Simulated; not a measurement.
**Gap series from Cu(111) / 4.0 Å vacuum / Cu(111)**

The current across several gaps between the same faces, first Cu(111) / 4.0 Å vacuum / Cu(111).

Calculated with an electronic-structure code; plane-wave DFT, PBE, PAW files; density and current solved under bias between two reservoirs (Landauer), atoms on ideal sites; PAW set soft_1.

## Step 1: The structure

The cell holds 24 atoms: 24 Cu. Its edges and angles: a = 2.556 Å, b = 2.556 Å, c = 63.916 Å, α = 90.0°, β = 90.0°, γ = 120.0°. It derives from Cu. Regions: left lead, 12 atoms (12 Cu); right lead, 12 atoms (12 Cu). Vacuum lies along c.

## Step 2: Gap of 4.0 Å

The density is solved on a 9×9 mesh with one point along the slab's normal, since vacuum closes the cell; the transmission takes a finer 20×20 mesh, because tunnelling weighs small parts of the zone. The current is taken at 300 K, and the energy step of 0.036 eV resolves that Fermi function; the density is filled with the wider smearing of 0.1 eV, which the coarser mesh needs. The outer part of each lead acts as a reservoir.

File input.yaml:

```yaml
crystal:
  lattice:
    - [2.5561627297, 0.0, 0.0]
    - [-1.2780813649, 2.2137018601, 0.0]
    - [0.0, 0.0, 63.9161588404]
  atoms:
    - { symbol: Cu, position: [0.0, 0.0, 0.1095184712] }
    - { symbol: Cu, position: [0.3333333333, 0.6666666667, 0.1421721564] }
    - { symbol: Cu, position: [0.6666666667, 0.3333333333, 0.1748258416] }
    - { symbol: Cu, position: [0.0, 0.0, 0.2074795267] }
    - { symbol: Cu, position: [0.3333333333, 0.6666666667, 0.2401332119] }
    - { symbol: Cu, position: [0.6666666667, 0.3333333333, 0.2727868971] }
    - { symbol: Cu, position: [0.0, 0.0, 0.3054405823] }
    - { symbol: Cu, position: [0.3333333333, 0.6666666667, 0.3380942675] }
    - { symbol: Cu, position: [0.6666666667, 0.3333333333, 0.3707479527] }
    - { symbol: Cu, position: [0.0, 0.0, 0.4034016379] }
    - { symbol: Cu, position: [0.3333333333, 0.6666666667, 0.436055323] }
    - { symbol: Cu, position: [0.6666666667, 0.3333333333, 0.4687090082] }
    - { symbol: Cu, position: [0.3333333333, 0.6666666667, 0.5312909918] }
    - { symbol: Cu, position: [0.6666666667, 0.3333333333, 0.563944677] }
    - { symbol: Cu, position: [0.0, 0.0, 0.5965983621] }
    - { symbol: Cu, position: [0.3333333333, 0.6666666667, 0.6292520473] }
    - { symbol: Cu, position: [0.6666666667, 0.3333333333, 0.6619057325] }
    - { symbol: Cu, position: [0.0, 0.0, 0.6945594177] }
    - { symbol: Cu, position: [0.3333333333, 0.6666666667, 0.7272131029] }
    - { symbol: Cu, position: [0.6666666667, 0.3333333333, 0.7598667881] }
    - { symbol: Cu, position: [0.0, 0.0, 0.7925204733] }
    - { symbol: Cu, position: [0.3333333333, 0.6666666667, 0.8251741584] }
    - { symbol: Cu, position: [0.6666666667, 0.3333333333, 0.8578278436] }
    - { symbol: Cu, position: [0.0, 0.0, 0.8904815288] }
kpoints:
  mp_grid: { grid: [9, 9, 1] }
hamiltonian:
  xc: pbe
  pseudopotentials: { kind: paw, paw: { folder: soft_1 } }
scf:
  occupations: { method: fermi_dirac, width: 0.1 }
  max_iter: 80
output:
  current_voltage:
    leads: [[5, 6], [17, 18]]
    bias: [0.4, 0.8]
    kmesh: [20, 20]
    de: 0.036
    electrode_ends: [11, 12]
  write_potential: true
  write_density: true
  volumetric_format: npy
  elf: true
```

On the command line:

```sh
dft run input.yaml --threads 4 --pin off --max-ram 15360MiB --backend cpu --events-out ev --progress --plain --runs-dir out
```

Numbers of over 12 decimals in the logs are rounded to 6 here.

What it wrote:

```text
Engine: dft, aarch64-unknown-linux-gnu
Pseudopotentials: kind: paw
Pseudopotential: Cu, paw, valence charge 19, recommended cutoff 420 eV (normal), soft_1/Cu.paw
Functional definition: PBE
  parameter kappa = 0.804
  parameter beta = 0.066725
  exchange = pbe_x(kappa = kappa, mu = beta*pi^2/3)
  correlation = pbe_c(beta = beta)
Crystal: 24 atoms, lattice volume = 361.675 Å³
Basis set: ecut = 420 eV, 7203 PW (Γ)
Bands: 274, of which v1, the nominal top of the filled ones, is band 228 counted from 1 (227 counted from 0)
Symmetry: 12 space group operations
Space group: P-3m1 (ITA 164), of the structure as read, at distance tolerance 7.1e-5 Å
k-points: 12 of 81
Non-local potential: Cu, projectors of the file, l = 0: 3, l = 1: 2, l = 2: 3, l = 3: 1
PAW form: soft (Blöchl's): semilocal exchange-correlation on the pseudo side does not see the compensation charge
PAW one-centre angular grid: Cu, 590 points (default); XC on 64 Gauss nodes
Initial density: superposition of atomic densities (neutral atoms: chi_scale 0, normalization atom)
Initial wavefunctions: pseudopotential atomic-orbital guess
Functional: x = pbe(κ = 0.804, μ = 0.219515), c = pbe(β = 0.066725)
SCF iter   1: F=—  HF=-159024.112686 eV  |F-HF|=—  |Δ(HF+E_count)|=         —  Δρ=2.35e-1  dr2=1.20e2  ethr=3.10e-3  ⟨swp⟩=5.2  Hψ=11050  notcnv=0  defer=205
preconditioner: auto → LDOS  [metal: Δε(μ)=0.061 eV  Ē_g=9.009 eV  σ=0.100 eV  W_gap=0.15  n_scr=56 (ndim 8)  ℏωp=31.7 eV  f_vac=0.206  D(μ)=10.03/eV (n_scr^D=44)  β→1.0]
SCF iter   2: F=—  HF=-159167.200109 eV  |F-HF|=—  |Δ(HF+E_count)|=    1.43e2  Δρ=4.94e-1  dr2=5.03e2  ethr=3.10e-3  ⟨swp⟩=4.0  Hψ=10551  notcnv=0  defer=324  recentre
SCF iter   3: F=—  HF=-159004.414223 eV  |F-HF|=—  |Δ(HF+E_count)|=    1.63e2  Δρ=5.92e-2  dr2=9.31e0  ethr=3.10e-3  ⟨swp⟩=4.0  Hψ=8636  notcnv=0  defer=362
SCF iter   4: F=—  HF=-159003.399848 eV  |F-HF|=—  |Δ(HF+E_count)|=    1.01e0  Δρ=3.97e-2  dr2=3.62e0  ethr=2.04e-3  ⟨swp⟩=2.5  Hψ=5404  notcnv=0  defer=346
SCF iter   5: F=—  HF=-159002.871893 eV  |F-HF|=—  |Δ(HF+E_count)|=   5.28e-1  Δρ=7.01e-3  dr2=1.59e-1  ethr=7.94e-4  ⟨swp⟩=2.0  Hψ=5408  notcnv=0  defer=346
SCF iter   6: F=—  HF=-159002.875977 eV  |F-HF|=—  |Δ(HF+E_count)|=   4.08e-3  Δρ=2.30e-3  dr2=1.20e-2  ethr=3.49e-5  ⟨swp⟩=2.1  Hψ=4589  notcnv=0  defer=346
SCF iter   7: F=—  HF=-159002.878133 eV  |F-HF|=—  |Δ(HF+E_count)|=   2.16e-3  Δρ=1.21e-3  dr2=5.09e-3  ethr=2.63e-6  ⟨swp⟩=2.0  Hψ=4451  notcnv=0  defer=346
SCF iter   8: F=—  HF=-159002.879802 eV  |F-HF|=—  |Δ(HF+E_count)|=   1.67e-3  Δρ=6.54e-4  dr2=9.80e-4  ethr=1.12e-6  ⟨swp⟩=2.0  Hψ=4517  notcnv=0  defer=346
SCF iter   9: F=—  HF=-159002.879798 eV  |F-HF|=—  |Δ(HF+E_count)|=   4.65e-6  Δρ=2.40e-4  dr2=1.28e-4  ethr=2.15e-7  ⟨swp⟩=2.0  Hψ=4494  notcnv=0  defer=346
SCF iter  10: F=—  HF=-159002.879794 eV  |F-HF|=—  |Δ(HF+E_count)|=   3.58e-6  Δρ=3.95e-5  dr2=7.44e-6  ethr=2.81e-8  ⟨swp⟩=2.1  Hψ=4527  notcnv=0  defer=346
SCF iter  11: F=—  HF=-159002.879902 eV  |F-HF|=—  |Δ(HF+E_count)|=   1.08e-4  Δρ=3.23e-5  dr2=3.22e-6  ethr=1.63e-9  ⟨swp⟩=2.3  Hψ=4872  notcnv=0  defer=346
SCF iter  12: F=—  HF=-159002.879903 eV  |F-HF|=—  |Δ(HF+E_count)|=   6.90e-7  Δρ=1.75e-5  dr2=1.10e-6  ethr=7.06e-10  ⟨swp⟩=2.0  Hψ=4479  notcnv=0  defer=346
SCF iter  13: F=—  HF=-159002.879903 eV  |F-HF|=—  |Δ(HF+E_count)|=   6.29e-7  Δρ=6.11e-6  dr2=3.52e-7  ethr=2.41e-10  ⟨swp⟩=2.0  Hψ=4457  notcnv=0  defer=346
SCF iter  14: F=—  HF=-159002.879903 eV  |F-HF|=—  |Δ(HF+E_count)|=   6.08e-8  Δρ=6.25e-6  dr2=1.67e-7  ethr=7.72e-11  ⟨swp⟩=2.0  Hψ=4225  notcnv=0  defer=346
SCF iter  15: F=-159002.879903 eV  HF=-159002.879903 eV  |F-HF|=6.71e-8  |Δ(HF+E_count)|=   1.46e-9  Δρ=4.19e-6  dr2=7.08e-8  ethr=2.19e-11  ⟨swp⟩=12.2  Hψ=14058  notcnv=0
SCF 1 converged in 15 iterations: F = -159002.879903 eV  dr2 = 7.08e-8
  greatest PAW one-centre occupation: 1.000 electrons in one spin orbital (limit 2), on the Cu atom at site 12 (counted from 0), in its partial waves of l = 0
bias +0 V, iteration  1: dr2 5.03e-2 eV, mean Fermi level 11.8497 eV
bias +0 V, iteration  2: dr2 7.45e-3 eV, mean Fermi level 11.8481 eV
bias +0 V, iteration  3: dr2 1.16e-3 eV, mean Fermi level 11.8511 eV
bias +0 V, iteration  4: dr2 3.54e-5 eV, mean Fermi level 11.8512 eV
bias +0 V, iteration  5: dr2 3.83e-5 eV, mean Fermi level 11.8519 eV
bias +0 V, iteration  6: dr2 3.34e-6 eV, mean Fermi level 11.8521 eV
bias +0 V, iteration  7: dr2 5.69e-7 eV, mean Fermi level 11.8523 eV
bias +0 V, iteration  8: dr2 1.25e-7 eV, mean Fermi level 11.8523 eV
bias +0 V, iteration  9: dr2 1.07e-8 eV, mean Fermi level 11.8524 eV
bias +0.4 V, iteration  1: dr2 3.17e1 eV, mean Fermi level 11.8415 eV
bias +0.4 V, iteration  2: dr2 9.69e0 eV, mean Fermi level 11.8427 eV
bias +0.4 V, iteration  3: dr2 1.31e-1 eV, mean Fermi level 11.8552 eV
bias +0.4 V, iteration  4: dr2 8.67e-3 eV, mean Fermi level 11.8490 eV
bias +0.4 V, iteration  5: dr2 7.58e-4 eV, mean Fermi level 11.8493 eV
bias +0.4 V, iteration  6: dr2 9.89e-5 eV, mean Fermi level 11.8495 eV
bias +0.4 V, iteration  7: dr2 1.03e-5 eV, mean Fermi level 11.8492 eV
bias +0.4 V, iteration  8: dr2 2.72e-6 eV, mean Fermi level 11.8494 eV
bias +0.4 V, iteration  9: dr2 2.13e-7 eV, mean Fermi level 11.8493 eV
bias +0.4 V, iteration 10: dr2 5.16e-8 eV, mean Fermi level 11.8494 eV
bias +0.8 V, iteration  1: dr2 1.18e-2 eV, mean Fermi level 11.8470 eV
bias +0.8 V, iteration  2: dr2 3.97e-3 eV, mean Fermi level 11.8459 eV
bias +0.8 V, iteration  3: dr2 5.60e-4 eV, mean Fermi level 11.8462 eV
bias +0.8 V, iteration  4: dr2 2.46e-5 eV, mean Fermi level 11.8458 eV
bias +0.8 V, iteration  5: dr2 1.82e-4 eV, mean Fermi level 11.8467 eV
bias +0.8 V, iteration  6: dr2 2.28e-5 eV, mean Fermi level 11.8463 eV
bias +0.8 V, iteration  7: dr2 9.43e-6 eV, mean Fermi level 11.8460 eV
bias +0.8 V, iteration  8: dr2 9.08e-7 eV, mean Fermi level 11.8459 eV
bias +0.8 V, iteration  9: dr2 4.26e-8 eV, mean Fermi level 11.8459 eV
transmission: 142 of 1408 steps passed
transmission: 282 of 1408 steps passed
[...]
transmission: 1408 of 1408 steps passed
WARN: The output density's exchange-correlation potential varies sharply where the density is thin. Do not read a vacuum level from v_tot or v_xc, or from such a field of the output density. On a cell that repeats whose density bears no net charge and no dipole along the vacuum's axis use v_es (v_loc + v_h of the components); under efield.dipole_correction with no amplitude use v_es + v_field, which holds any externa [...]
SCF converged after 15 iterations
Free energy (F): -159002.879903 eV
Harris-Foulkes:  -159002.879903 eV  (|F-HF|=6.71e-8)
Internal energy: -159002.680024 eV  (E = F + TS)
E sigma→0 (E₀):  -159002.779964 eV
Entropy (-TS):   -0.199879 eV (-8.328 meV/atom)
Fermi energy:    11.847333 eV
--- Per-component energies (eV) ---
  E_band       = -10861.171305
  E_kinetic    = 6278.741585
  E_local      = -1181057.543199  (includes V_loc(G=0)·N_el)
  E_nonlocal   = 21369.067928
  E_hartree    = 581245.958021
  E_xc         = -1651.300928
  E_vxc        = -2131.850464  (∫ρ·V_xc dr)
  E_paw        = -43569.362416  (= ΣΔE_a)
  E_vpaw       = -17811.362474  (= ΣTr[D̂ρ^β])
  E_aug_tail   = 0.023550  (compensation charges beyond the density's cutoff)
  E_ewald      = 458381.735435
  E_smearing   = -0.199879  (= −TS)
  E_closure    = -0.000000  (closes the sum)
  Σ components = -159002.879903   (vs F -159002.879903, Δ=0.00e0)
--- Band table (eV; the first three rows and the last of 12) ---
  k-point 0: bands = [... 224 lower, 10.1310, 10.1564, 10.1564, 10.1565, 10.1565, 10.2499, 10.2499, 10.2499, ... 42 higher]
  k-point 1: bands = [... 224 lower, 10.1519, 10.1656, 10.1658, 10.2154, 10.2521, 10.2521, 10.2682, 10.2695, ... 42 higher]
  k-point 2: bands = [... 224 lower, 10.2583, 10.2584, 10.2743, 10.2759, 10.3222, 10.3817, 10.7045, 10.7780, ... 42 higher]
  k-point 11: bands = [... 224 lower, 15.1495, 15.1507, 15.1526, 15.1526, 15.2604, 15.2604, 15.2696, 15.2708, ... 42 higher]
--- Current–voltage curve ---
  leads      : [5, 6] from 7.00 to 29.96 and [17, 18] from 33.96 to 56.92 Å, reservoirs outside 21.61 and 42.31
  electrodes : end at 29.96 and 33.96 Å
  density    : 280 bands, filled at a thermal energy of 1.000e-1 eV; current at 300 K
  bias (V)   current (A)   every other point   every other energy   edges, levels   drop (V)   electrons moved   misfit (meV)   iterations
        +0      0.0000e0            0.0000e0             0.0000e0        0.0000e0     +0.000            0.00e0           44.0   9
      +0.4     4.6512e-6           4.1491e-6            4.6511e-6      3.1056e-11     +0.336           4.39e-3           45.6   10
      +0.8     8.6501e-6           8.0966e-6            8.6505e-6      2.8064e-10     +0.684           8.21e-3           46.3   9
  At 0 V the conductance is 1.2443e-5 S, 2.1990e14 S/m².
```

It took 9.4 min on 4 threads of Arm Neoverse V1, shared host; peak memory 3.6 GiB; 36 min of CPU time.

Reading the cycles: dr2 is the Hartree energy of the density residual (eV), the measure of convergence; HF is the Harris–Foulkes estimate of the energy, which meets the free energy F at convergence.

Numbers from this step:

| Item | Value |
| --- | --- |
| free energy | -159002.8799 eV |
| energy at zero smearing | -159002.7800 eV |
| Fermi energy | 11.85 eV |
| conductance at 0 V | 2.20e14 S/m² |
| conductance at 0 V per cell | 0.1606 G₀ |
| current at 0.4 V | 4.65e-6 A |
| voltage drop at 0.4 V | 0.3364 V |
| current at 0.8 V | 8.65e-6 A |
| voltage drop at 0.8 V | 0.6841 V |
| cell area | 5.659 Å² |
| I/V at the lowest positive bias, per cell | 0.1501 G₀ |

Cell area 5.659 Å². The current through one cell, I by bias:

```tsv
bias (V)	current through one cell, I (μA)
0.000	0
0.400	4.65
0.800	8.65
```

Curves for up to five of the biases; the window between the two Fermi levels is ±V/2. Transmission per spin, zone mean against energy, zero at the mean Fermi level; read off at these points:

```tsv
energy (eV)	0 V	0.4 V	0.8 V
-0.684	-	-	0.119
-0.648	-	-	0.121
-0.576	-	-	0.124
-0.540	-	-	0.125
-0.504	-	-	0.120
-0.432	-	0.139	0.123
-0.396	-	0.141	0.125
-0.360	-	0.142	0.127
-0.324	-	0.136	0.128
-0.252	0.159	0.141	0.126
-0.216	0.162	0.144	0.129
-0.180	0.165	0.146	0.132
-0.108	0.156	0.140	0.137
-0.072	0.159	0.143	0.139
-0.036	0.162	0.145	0.142
0.000	0.165	0.148	0.145
0.036	0.153	0.151	0.147
0.072	0.156	0.154	0.149
0.108	0.159	0.157	0.151
0.180	0.165	0.163	0.152
0.216	0.169	0.166	0.138
0.252	0.172	0.169	0.141
0.324	-	0.173	0.146
0.360	-	0.170	0.148
0.396	-	0.155	0.151
0.432	-	0.158	0.153
0.504	-	-	0.148
0.540	-	-	0.151
0.576	-	-	0.154
0.648	-	-	0.160
0.684	-	-	0.163
```

Table of open channels of the leads at 0 V, zone mean by energy, zero at the Fermi level:

```tsv
energy (eV)	channels left	channels right
-0.288	0.802	0.802
-0.252	0.802	0.802
-0.216	0.802	0.802
-0.180	0.802	0.802
-0.144	0.802	0.802
-0.108	0.802	0.802
-0.072	0.802	0.802
-0.036	0.802	0.802
0.000	0.802	0.802
0.036	0.787	0.787
0.072	0.787	0.787
0.108	0.787	0.787
0.144	0.787	0.787
0.180	0.787	0.787
0.216	0.787	0.787
0.252	0.787	0.787
0.288	0.787	0.787
```

Hartree potential energy less that at 0 V, planar mean against z:

```tsv
z (Å)	0.4 V (eV)	0.8 V (eV)
0	-0.0031	-0.0057
2	0.0696	0.139
4	0.142	0.282
6	0.192	0.385
8	0.192	0.385
10	0.189	0.381
12	0.184	0.373
14	0.178	0.360
16	0.171	0.346
18	0.170	0.345
20	0.167	0.339
22	0.170	0.344
24	0.167	0.335
26	0.168	0.337
28	0.159	0.312
30	0.165	0.322
32	0.0225	0.0474
34	-0.162	-0.325
36	-0.150	-0.303
38	-0.165	-0.334
40	-0.164	-0.336
42	-0.171	-0.348
44	-0.169	-0.345
46	-0.174	-0.353
48	-0.177	-0.358
50	-0.186	-0.374
52	-0.192	-0.385
54	-0.196	-0.392
56	-0.198	-0.396
58	-0.198	-0.393
60	-0.144	-0.285
62	-0.0726	-0.143
```

ELF in the ca plane at fractional y = 0.000, with atoms of Cu within 0.2 Å of it. It is the smooth field of the valence electrons, not physical close to the nuclei.

Ten even steps from '0' (0.00) to '9' (0.68), each cell a mean:
```
43333333333226522333333333332256221110000000
32223322233222222322223222232222222110000000
22222322223322223222223222223222222110000000
22222322222333333222223222223333333210000000
22222322222322233222223222223222332210000000
22223322223222223322223222232222222110000000
33333333333224322333333333332244222110000000
44333333443239722343333333432289221110000000
```
Columns run along c (16.0 Å, from fractional 0.72 to 0.97 of the cell), rows up along a (2.6 Å). Atoms in or near the plane, at fractional coordinates: Cu at (0.79, 0.00), Cu at (0.89, 0.00).

Electrostatic potential energy in the ca plane at fractional y = 0.000, with atoms of Cu within 0.2 Å of it. With pseudopotentials it is smooth inside the atoms' cores, unlike the true potential.

Ten even steps from '0' (-48 eV) to '9' (17 eV), each cell a mean:
```
99999999999720038999999999997300279999999999
98889998899852368988899988898632589999999999
87679987689987789976789876799877899999999999
86578975579999999865689865789999999999999999
86678986679988899876689866799988999999999999
98889988889864579988899988899744799999999999
99999999999720148999999999998400389999999999
99999999999610028999999999997200179999999999
```
Columns run along c (16.0 Å, from fractional 0.72 to 0.97 of the cell; values clipped at the 3rd and 97th percentile), rows up along a (2.6 Å). Atoms in or near the plane, at fractional coordinates: Cu at (0.79, 0.00), Cu at (0.89, 0.00).

Valence density in the ca plane at fractional y = 0.000, with atoms of Cu within 0.2 Å of it. It is the smooth field of the valence electrons, not physical close to the nuclei.

Values in e/Å³, 5 rows by 16 columns, each cell a mean:
```
 0  0  0  0  8  9  0  0  0  0  2 15  0  0  0  0
 1  0  0  0  1  1  0  1  0  1  0  1  0  0  0  0
 1  0  1  1  0  0  1  1  0  1  0  0  0  0  0  0
 0  0  0  0  2  2  0  0  0  0  1  3  0  0  0  0
 0  0  0  0 15 17  0  0  0  0  3 28  0  0  0  0
```
Columns run along c (16.0 Å, from fractional 0.72 to 0.97 of the cell), rows up along a (2.6 Å). Atoms in or near the plane, at fractional coordinates: Cu at (0.79, 0.00), Cu at (0.89, 0.00).

I/V at 0.4 V is 0.1501 G0 per cell.

By hand: at 0.8 V the transmission averages 0.139 per spin between −V/2 and V/2, so I ≈ G0 T V = 7.748×10⁻⁵ S × 0.139 × 0.8 V = 8.6e-6 A, against 8.7e-6 A from the program's sum.

(Continued in part 2 of 2.)

[Logs are printed without paths, hosts, clocks, repeated set-up lines and the standing remarks that a program may print on its own settings, such as how far it seeks lower states.]

[Hosts, paths, dates, database ids (printed as entryN), source tags and the programs' standing remarks are cut or masked in the printed files.]
